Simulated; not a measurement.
# Sn chain started as a dimerised line: period, moment and channels by functional

How many channels does the Sn chain started as a dimerised line carry, and how sure is the answer?

Main program and level: unnamed code; DFT PBE, plane waves, PAW; relaxation of a chain's period, in the first sound run; inputs show where later runs differ.

## (1) The starting structure

The cell holds 2 atoms: 2 Sn. Its edges and angles: a = 7.500 Å, b = 7.500 Å, c = 5.282 Å, α = 90.0°, β = 90.0°, γ = 90.0°. Vacuum lies along a and b. The structure's axis is c.

## (2) Relaxation of atoms and period, level PBE, cutoff 420 eV

Band widths follow the bond lengths, so the chain is relaxed first. The atoms and the third cell vector are free; the box across stays fixed as vacuum. Moments are seeded so that a magnetic state can form if it lies lower. A Fermi-Dirac smearing is set since the result may be a metal. The pressure printed is a third of the stress's trace over the whole box, vacuum included; only the stress along the axis is relaxed.

input.yaml reads:

```yaml
crystal:
  lattice:
    - [7.5, 0.0, 0.0]
    - [0.0, 7.5, 0.0]
    - [0.0, 0.0, 5.282]
  atoms:
    - { symbol: Sn, position: [0.5, 0.5, 0.0], spin: 0.5 }
    - { symbol: Sn, position: [0.5, 0.5, 0.45], spin: 0.5 }
magnetization:
  spin_polarized: true
kpoints:
  mp_grid: { grid: [1, 1, 16] }
scf:
  occupations: { method: fermi_dirac, width: 0.05 }
hamiltonian:
  xc: pbe
relax:
  cell: { fix: [a, b, alpha, beta, gamma] }
  max_steps: 60
```

Launch:

```console
$ dft run input.yaml --threads 4 --pin off --max-ram 8192MiB --backend cpu --events-out ev --progress --plain --runs-dir out
```

Numbers of over 12 decimals in the logs are rounded to 6 here.

Output:

```text
Engine: dft, aarch64-unknown-linux-gnu
Pseudopotentials: kind: paw
Pseudopotential: Sn, paw, valence charge 14, recommended cutoff 420 eV (normal), Sn.paw
Functional definition: PBE
  parameter kappa = 0.804
  parameter beta = 0.066725
  exchange = pbe_x(kappa = kappa, mu = beta*pi^2/3)
  correlation = pbe_c(beta = beta)
Crystal: 2 atoms, lattice volume = 297.113 Å³
Basis set: ecut = 420 eV, 5833 PW (Γ), exchange–correlation on 108×108×72 points (8 copies of the dense FFT grid, shifted against one another)
Bands: 19, of which v1, the nominal top of the filled ones, is band 14 counted from 1 (13 counted from 0)
Symmetry: 16 space group operations
Space group: P4/mmm (ITA 123), of the structure as read, at distance tolerance 6.7e-5 Å
Magnetic group: BNS 123.339 (UNI 999), of the structure as read, at distance tolerance 6.7e-5 Å
k-points: 9 of 16
Non-local potential: Sn, projectors of the file, l = 0: 2, l = 1: 2, l = 2: 2, l = 3: 2
PAW form: soft (Blöchl's): semilocal exchange-correlation on the pseudo side does not see the compensation charge
PAW one-centre angular grid: Sn, 590 points (default); XC on 64 Gauss nodes
Initial density: superposition of atomic densities (neutral atoms: chi_scale 0, normalization atom)
Starting moments: Σ|m| = 1 μB on 2 of 2 sites
Initial wavefunctions: pseudopotential atomic-orbital guess
Functional: x = pbe(κ = 0.804, μ = 0.219515), c = pbe(β = 0.066725)
iter 1 solved again at ethr=1.68e-3 eV; its pass at ethr=3.10e-3 eV (dr2=4.70e-1 eV) is discarded
SCF iter   1: F=—  HF=-12045.162289 eV  |F-HF|=—  |Δ(HF+E_count)|=         —  Δρ=1.18e-2 (↑1.18e-2 ↓1.13e-2)  dr2=4.79e-1  dr2_m=3.07e-1  M=0.206 μB ∫|m|=0.206 μB  β_m=0.30  ethr=1.68e-3  ⟨swp⟩=1.0  Hψ=2421  notcnv=0
preconditioner: auto → LDOS  [metal: Δε(μ)=0.073 eV  Ē_g=6.898 eV  σ=0.050 eV  W_gap=0.33  n_scr=30 (ndim 8)  ℏωp=6.1 eV  f_vac=0.605  D(μ)=3.19/eV (n_scr^D=10)]
spin=Collinear: LDOS preconditioning applied to the charge; magnetization (m = ρ↑ − ρ↓) channel mixes plain (no charge-response kernel on spin).
SCF iter   2: F=—  HF=-12045.093164 eV  |F-HF|=—  |Δ(HF+E_count)|=   6.91e-2  Δρ=8.17e-3 (↑8.00e-3 ↓8.17e-3)  dr2=2.23e-1  dr2_m=1.54e-1  M=0.178 μB ∫|m|=0.178 μB  β_m=0.30  ethr=1.68e-3  ⟨swp⟩=2.0  Hψ=423  notcnv=0
SCF iter   3: F=—  HF=-12045.040491 eV  |F-HF|=—  |Δ(HF+E_count)|=   5.27e-2  Δρ=5.80e-3 (↑5.07e-3 ↓5.80e-3)  dr2=3.18e-2  dr2_m=7.68e-2  M=0.172 μB ∫|m|=0.172 μB  β_m=0.30  ethr=7.96e-4  ⟨swp⟩=3.3  Hψ=654  notcnv=0
SCF iter   4: F=—  HF=-12045.044933 eV  |F-HF|=—  |Δ(HF+E_count)|=   4.44e-3  Δρ=3.89e-3 (↑3.71e-3 ↓3.89e-3)  dr2=7.69e-3  dr2_m=3.83e-2  M=0.163 μB ∫|m|=0.163 μB  β_m=0.30  ethr=1.14e-4  ⟨swp⟩=3.2  Hψ=713  notcnv=0  defer=1
SCF iter   5: F=—  HF=-12045.048776 eV  |F-HF|=—  |Δ(HF+E_count)|=   3.84e-3  Δρ=2.74e-3 (↑2.65e-3 ↓2.74e-3)  dr2=1.89e-3  dr2_m=1.94e-2  M=0.145 μB ∫|m|=0.145 μB  β_m=0.30  ethr=2.75e-5  ⟨swp⟩=2.4  Hψ=536  notcnv=0  defer=1
SCF iter   6: F=—  HF=-12045.051195 eV  |F-HF|=—  |Δ(HF+E_count)|=   2.42e-3  Δρ=1.93e-3 (↑1.93e-3 ↓1.88e-3)  dr2=1.23e-4  dr2_m=9.87e-3  M=0.128 μB ∫|m|=0.128 μB  β_m=0.30  ethr=6.75e-6  ⟨swp⟩=2.0  Hψ=510  notcnv=0  defer=1
SCF iter   7: F=—  HF=-12045.052372 eV  |F-HF|=—  |Δ(HF+E_count)|=   1.18e-3  Δρ=1.37e-3 (↑1.37e-3 ↓1.35e-3)  dr2=3.41e-5  dr2_m=5.03e-3  M=0.115 μB ∫|m|=0.115 μB  β_m=0.30  ethr=4.38e-7  ⟨swp⟩=2.5  Hψ=654  notcnv=0  defer=1
Mixer restart at iter 7: flushing history
spin-set hold released at iteration 7 (site moments contracting): the magnetisation degrees of freedom join the quasi-Newton model from the next iteration; the mixer history was flushed
SCF iter   8: F=—  HF=-12045.052925 eV  |F-HF|=—  |Δ(HF+E_count)|=   5.53e-4  Δρ=9.80e-4 (↑9.80e-4 ↓9.73e-4)  dr2=1.09e-5  dr2_m=2.59e-3  M=0.103 μB ∫|m|=0.103 μB  β_m=0.65  ethr=1.22e-7  ⟨swp⟩=2.9  Hψ=599  notcnv=0  defer=1
SCF iter   9: F=—  HF=-12045.053883 eV  |F-HF|=—  |Δ(HF+E_count)|=   9.58e-4  Δρ=1.14e-4 (↑1.11e-4 ↓1.14e-4)  dr2=6.47e-6  dr2_m=3.35e-5  M=0.058 μB ∫|m|=0.058 μB  β_m=0.82  ethr=3.91e-8  ⟨swp⟩=2.9  Hψ=630  notcnv=0  defer=1
SCF iter  10: F=—  HF=-12045.054009 eV  |F-HF|=—  |Δ(HF+E_count)|=   1.26e-4  Δρ=8.08e-5 (↑8.08e-5 ↓8.04e-5)  dr2=6.85e-6  dr2_m=1.69e-5  M=0.042 μB ∫|m|=0.042 μB  β_m=0.91  ethr=2.31e-8  ⟨swp⟩=2.7  Hψ=634  notcnv=0  defer=1
SCF iter  11: F=—  HF=-12045.054124 eV  |F-HF|=—  |Δ(HF+E_count)|=   1.15e-4  Δρ=3.44e-5 (↑3.31e-5 ↓3.44e-5)  dr2=4.05e-6  dr2_m=2.60e-6  M=0.017 μB ∫|m|=0.017 μB  β_m=0.93  ethr=2.31e-8  ⟨swp⟩=2.7  Hψ=636  notcnv=0  defer=1
SCF iter  12: F=—  HF=-12045.054145 eV  |F-HF|=—  |Δ(HF+E_count)|=   2.12e-5  Δρ=4.22e-6 (↑4.13e-6 ↓4.22e-6)  dr2=2.25e-8  dr2_m=4.49e-8  M=0.002 μB ∫|m|=0.002 μB  β_m=0.96  ethr=3.57e-10  ⟨swp⟩=3.9  Hψ=1546  notcnv=0
SCF iter  13: F=—  HF=-12045.054145 eV  |F-HF|=—  |Δ(HF+E_count)|=   4.83e-7  Δρ=8.67e-7 (↑8.67e-7 ↓7.22e-7)  dr2=3.54e-9  dr2_m=1.22e-9  M=0.000 μB ∫|m|=0.000 μB  β_m=0.98  ethr=8.04e-11  ⟨swp⟩=5.0  Hψ=1085  notcnv=0
SCF iter  14: F=-12045.054145 eV  HF=-12045.054145 eV  |F-HF|=4.84e-10  |Δ(HF+E_count)|=   9.45e-9  Δρ=2.90e-7 (↑2.44e-7 ↓2.90e-7)  dr2=5.55e-10  dr2_m=2.30e-11  M=0.000 μB ∫|m|=0.000 μB  ethr=1.26e-11  ⟨swp⟩=4.0  Hψ=990  notcnv=0
WARN: the starting moments were not kept: the SCF closed with an absolute magnetisation of 1.5e-5 μB, where they sum to 1 μB in size (2 sites). That is at most 0.1 of that sum. Measured as dr2_m measures the in/out step, that magnetisation stands 1.0e-11 eV from none, at or under the dr2_threshold of 1.0e-7 eV: it is no larger than a step whose dr2_m would equal this threshold. The system may hold no moment; this SCF [...]
SCF 1 converged in 14 iterations: F = -12045.054145 eV  dr2 = 5.55e-10
  greatest PAW one-centre occupation: 0.991 electrons in one spin orbital (limit 2), on the Sn atom at site 1 (counted from 0), in its partial waves of l = 2
relax step   1: F+E_penalty+E_count = -12045.05414530 eV  Δ(F+E_penalty+E_count) = +0.000e0 eV  max|allowed force component| = 4.398e0 eV/Å  Δτ_max = 0.0000 Å  P = +1.726 GPa  Ω = 297.113 Å³  fix = [a, b, alpha, beta, gamma]  reactions: a +0.239, b +0.239 GPa  (14 SCF iters, dr2 threshold 1.00e-7 eV, accepted)
Crystal: 2 atoms, lattice volume = 297.545 Å³
Initial density: handed on by an earlier stage of this run
Starting moments: Σ|m| = 1 μB on 2 of 2 sites; this step starts from the density that it was given
Initial wavefunctions: those handed on with the density
iter 1 solved again at ethr=5.89e-4 eV; its pass at ethr=3.10e-3 eV (dr2=1.65e-1 eV) is discarded
[...]
iter 8 did not close the SCF: its close was put off for a magnetic moment that had not settled (scf_convergence_deferred on its scf_iter line)
SCF iter   8: F=-12045.679578 eV  HF=-12045.679578 eV  |F-HF|=3.06e-10  |Δ(HF+E_count)|=   1.28e-9  Δρ=1.83e-7 (↑1.83e-7 ↓1.51e-7)  dr2=3.52e-11  dr2_m=7.36e-11  M=-0.000 μB ∫|m|=0.000 μB  β_m=0.91  ethr=6.55e-12  ⟨swp⟩=1.0  Hψ=1009  notcnv=0
SCF iter   9: F=-12045.679578 eV  HF=-12045.679578 eV  |F-HF|=1.82e-11  |Δ(HF+E_count)|=  4.97e-10  Δρ=4.68e-8 (↑4.68e-8 ↓4.62e-8)  dr2=7.18e-13  dr2_m=5.89e-12  M=-0.000 μB ∫|m|=0.000 μB  ethr=1.00e-12  ⟨swp⟩=1.0  Hψ=831  notcnv=0
the starting moments were not kept: the SCF closed with an absolute magnetisation of 1.1e-5 μB, where they sum to 1 μB in size (2 sites). That is at most 0.1 of that sum. Measured as dr2_m measures the in/out step, that magnetisation stands 4.4e-12 eV from none, at or under the dr2_threshold of 2.0e-7 eV: it is no larger than a step whose dr2_m would equal this threshold.
SCF 3 converged in 9 iterations: F = -12045.679578 eV  dr2 = 7.18e-13
relax step   3: F+E_penalty+E_count = -12045.67957810 eV  Δ(F+E_penalty+E_count) = -1.967e-1 eV  max|allowed force component| = 4.878e-2 eV/Å  Δτ_max = 0.0664 Å  P = +0.188 GPa  Ω = 308.341 Å³  energy of the carried Pulay correction = -5.384e-4 eV  fix = [a, b, alpha, beta, gamma]  reactions: a +0.251, b +0.251 GPa  (9 SCF iters, dr2 threshold 2.00e-7 eV, accepted)
[...]
relax step   4: F+E_penalty+E_count = -12045.67972886 eV  Δ(F+E_penalty+E_count) = -1.508e-4 eV  max|allowed force component| = 2.096e-2 eV/Å  Δτ_max = 0.0015 Å  P = +0.177 GPa  Ω = 308.514 Å³  energy of the carried Pulay correction = -5.465e-4 eV  fix = [a, b, alpha, beta, gamma]  reactions: a +0.251, b +0.251 GPa  (5 SCF iters, dr2 threshold 1.49e-7 eV, accepted)
[...]
relax step   5: F+E_penalty+E_count = -12045.67976062 eV  Δ(F+E_penalty+E_count) = -3.176e-5 eV  max|allowed force component| = 9.478e-5 eV/Å  Δτ_max = 0.0012 Å  P = +0.167 GPa  Ω = 308.666 Å³  energy of the carried Pulay correction = -5.537e-4 eV  fix = [a, b, alpha, beta, gamma]  reactions: a +0.251, b +0.251 GPa  (5 SCF iters, dr2 threshold 2.75e-8 eV, accepted)
Basis set: ecut = 420 eV, 6091 PW (Γ), exchange–correlation on 108×108×80 points (8 copies of the dense FFT grid, shifted against one another)
Initial wavefunctions: pseudopotential atomic-orbital guess (no wavefunctions were taken with the density)
iter 1 solved again at ethr=1.21e-7 eV; its pass at ethr=3.10e-3 eV (dr2=3.39e-5 eV) is discarded
SCF iter   1: F=—  HF=-12045.680473 eV  |F-HF|=—  |Δ(HF+E_count)|=         —  Δρ=1.51e-5 (↑1.51e-5 ↓1.51e-5)  dr2=5.70e-7  dr2_m=7.22e-12  M=-0.000 μB ∫|m|=0.000 μB  β_m=0.30  ethr=1.21e-7  ⟨swp⟩=4.0  Hψ=3012  notcnv=0
preconditioner: auto → Resta (q_TF=auto, 1.829 Å⁻¹)  ε∞=1.9  [insulator: Δε(μ)=0.274 eV  Ē_g=6.321 eV  σ=0.050 eV  W_gap=0.73  n_scr=30 (ndim 8)  ℏωp=6.0 eV  f_vac=0.626  D(μ)=2.10/eV (n_scr^D=4)  ε∞_Penn≈1.9  vacuum switching on, ρ_ref=2.9e-3 e/Å³]
spin=Collinear: Resta preconditioning applied to the charge; magnetization (m = ρ↑ − ρ↓) channel mixes plain (no charge-response kernel on spin).
SCF iter   2: F=—  HF=-12045.680428 eV  |F-HF|=—  |Δ(HF+E_count)|=   4.55e-5  Δρ=1.04e-5 (↑1.04e-5 ↓1.04e-5)  dr2=2.56e-7  dr2_m=4.04e-12  M=-0.000 μB ∫|m|=0.000 μB  β_m=0.57  ethr=2.04e-9  ⟨swp⟩=2.8  Hψ=596  notcnv=0
SCF iter   3: F=—  HF=-12045.680428 eV  |F-HF|=—  |Δ(HF+E_count)|=   7.04e-7  Δρ=1.53e-6 (↑1.53e-6 ↓1.53e-6)  dr2=4.86e-9  dr2_m=4.15e-13  M=-0.000 μB ∫|m|=0.000 μB  β_m=0.63  ethr=9.13e-10  ⟨swp⟩=2.0  Hψ=594  notcnv=0
SCF iter   4: F=—  HF=-12045.680428 eV  |F-HF|=—  |Δ(HF+E_count)|=   1.97e-8  Δρ=1.96e-7 (↑1.96e-7 ↓1.95e-7)  dr2=2.71e-10  dr2_m=9.58e-14  M=-0.000 μB ∫|m|=0.000 μB  β_m=0.78  ethr=1.74e-11  ⟨swp⟩=2.0  Hψ=596  notcnv=0
SCF iter   5: F=—  HF=-12045.680428 eV  |F-HF|=—  |Δ(HF+E_count)|=   5.42e-9  Δρ=3.65e-8 (↑3.56e-8 ↓3.65e-8)  dr2=3.35e-11  dr2_m=1.58e-14  M=-0.000 μB ∫|m|=0.000 μB  β_m=0.65  ethr=1.00e-12  ⟨swp⟩=2.0  Hψ=596  notcnv=0
SCF iter   6: F=-12045.680428 eV  HF=-12045.680428 eV  |F-HF|=3.64e-12  |Δ(HF+E_count)|=  1.09e-11  Δρ=6.93e-9 (↑6.63e-9 ↓6.93e-9)  dr2=5.59e-13  dr2_m=8.89e-15  M=-0.000 μB ∫|m|=0.000 μB  ethr=1.00e-12  ⟨swp⟩=6.1  Hψ=1355  notcnv=0
the starting moments were not kept: the SCF closed with an absolute magnetisation of 4.2e-7 μB, where they sum to 1 μB in size (2 sites). That is at most 0.1 of that sum. Measured as dr2_m measures the in/out step, that magnetisation stands 6.0e-15 eV from none, at or under the dr2_threshold of 2.0e-11 eV: it is no larger than a step whose dr2_m would equal this threshold.
SCF 6 converged in 6 iterations: F = -12045.680428 eV  dr2 = 5.59e-13
relax step   6: F+E_penalty+E_count = -12045.68042833 eV  Δ(F+E_penalty+E_count) = -6.677e-4 eV  max|allowed force component| = 1.002e-4 eV/Å  Δτ_max = 0.0000 Å  P = +0.166 GPa  Ω = 308.666 Å³  fix = [a, b, alpha, beta, gamma]  reactions: a +0.248, b +0.248 GPa  stress off target by 1.96e-4 GPa on what of the cell is left free  SCF on the basis re-selected at this cell (its energy is not comparable with the rows above)  (6 SCF iters)
basis re-selected at this cell: Δ(F+E_penalty+E_count) = -6.677e-4 eV, ΔP = -0.002 GPa vs the last step (what re-selecting the basis moved, of the pressure what is left beyond the Pulay correction that the steps carried, after the strain that the cell walked since its last selection, with what the two solves' SCF thresholds leave and, on support functions, any second-order correction that the steps lacked; it is no measure of the basis error at this ecutwfc). The dense FFT grid was sized anew with the basis: this SCF ran on 54×54×40 points, the steps before it on 54×54×36, so part of this shift can come from that change (see relax.cell in the input reference). [rest of the remark cut]
SCF converged after 6 iterations
Magnetization: -0.0000 μB (14.0000 up, 14.0000 down)
Absolute magnetization: 0.0000 μB (∫|ρ↑−ρ↓|, with the PAW one-centre terms)
Spin contamination: 0.0000 ħ² per cell (⟨S²⟩ above its minimum at these occupations)
Per-site moments (μB) at R_I (Å): [(-4.558971151761268e-8, 1.131771), (-4.558971151761061e-8, 1.131771)]
Free energy (F): -12045.680428 eV
Harris-Foulkes:  -12045.680428 eV  (|F-HF|=3.64e-12)
Internal energy: -12045.663527 eV  (E = F + TS)
E sigma→0 (E₀):  -12045.671978 eV
Entropy (-TS):   -0.016901 eV (-8.451 meV/atom)
Fermi energy:    -1.729858 eV
--- Per-component energies (eV) ---
  E_band       = -504.469013
  E_kinetic    = 370.432674
  E_local      = -4989.893877  (includes V_loc(G=0)·N_el)
  E_nonlocal   = -65.237716
  E_hartree    = 2537.371008
  E_xc         = -762.529803
  E_vxc        = -188.093318  (∫ρ·V_xc dr)
  E_paw        = -8269.945429  (= ΣΔE_a)
  E_vpaw       = -706.418799  (= ΣTr[D̂ρ^β])
  E_aug_tail   = -0.000001  (compensation charges beyond the density's cutoff)
  E_ewald      = -865.860382
  E_smearing   = -0.016901  (= −TS)
  E_closure    = 0.000000  (closes the sum)
  Σ components = -12045.680428   (vs F -12045.680428, Δ=0.00e0)
--- Forces (eV/Å), atoms counted from 1 ---
  atom   1  Sn     0.00000000     0.00000000     0.00010017
  atom   2  Sn     0.00000000     0.00000000    -0.00010017
  max |Σ_I F_I| component: 0.00e0 eV/Å
--- Stress (GPa, compression-positive) ---
        0.248416       0.000000       0.000000
        0.000000       0.248416       0.000000
        0.000000       0.000000       0.000196
  P = ⅓ Tr σ = 0.1657 GPa (1.657 kbar)
--- Relaxed structure (5 steps of the walk, 5 accepted, 1 SCFs on fresh bases) ---
  F+E_penalty+E_count = -12045.68042833 eV   max|allowed force component| = 1.002e-4 eV/Å   (the final SCF, on the basis selected at the relaxed cell)
  cell:  # Å, volume = 308.6662 Å³
    - [7.5, 0.0, 0.0]
    - [0.0, 7.5, 0.0]
    - [0.0, 0.0, 5.487400]
  atoms:
    - { symbol: Sn, position: [0.5, 0.5, -0.025001] }
    - { symbol: Sn, position: [0.5, 0.5, 0.475001] }
```

The job ended after 11 s (4 threads of Arm Neoverse V2, shared host; peak memory 0.59 GiB).

Relaxation path:

```csv
step,energy less that of the first step (eV),largest force component (eV/Å),pressure (GPa),volume (Å³)
1,0.0000,4.3978,1.73,297.11
2,-0.4288,1.8535,1.17,297.55
3,-0.6254,0.0488,0.19,308.34
4,-0.6256,0.0210,0.18,308.51
5,-0.6256,0.0001,0.17,308.67
6*,-0.6263,0.0001,0.17,308.67
```

Relaxation steps marked * repeat the geometry before them on a plane-wave basis chosen anew for their cell, so energy and pressure can jump there.

Forces are held to the 16 operations that the run works with; a distortion that breaks them can't arise in this run.

```csv
cell as run,before,after,change
c (Å),5.282,5.487,+3.9 %
```

The atoms that moved most (Å, along periodic axes as changes of fractional coordinates times the final cell, across vacuum about the mean position):

```csv
atom,dx,dy,dz,length
Sn1,0.000,0.000,-0.137,0.137
Sn2,0.000,0.000,0.137,0.137
```

Final coordinates:

```xyz
2
Lattice="7.5000 0.0000 0.0000 0.0000 7.5000 0.0000 0.0000 0.0000 5.4874" Properties=species:S:1:pos:R:3
Sn    3.7500    3.7500   -0.1372
Sn    3.7500    3.7500    2.6065
```

This step gave:

| Property | Result |
| --- | --- |
| energy at zero smearing | -12045.6720 eV |
| cell length along the wire | 5.487 Å |

The cell's length comes to 5.487 Å with no moment. The two atoms stand evenly on a line, so the true period is half of it.

[end of part 1 of 4]

[Logs are printed without paths, hosts, clocks, repeated set-up lines and the standing remarks that a program may print on its own settings, such as how far it seeks lower states.]

[Hosts, paths, dates, database ids (printed as entryN), source tags and the programs' standing remarks are cut or masked in the printed files.]
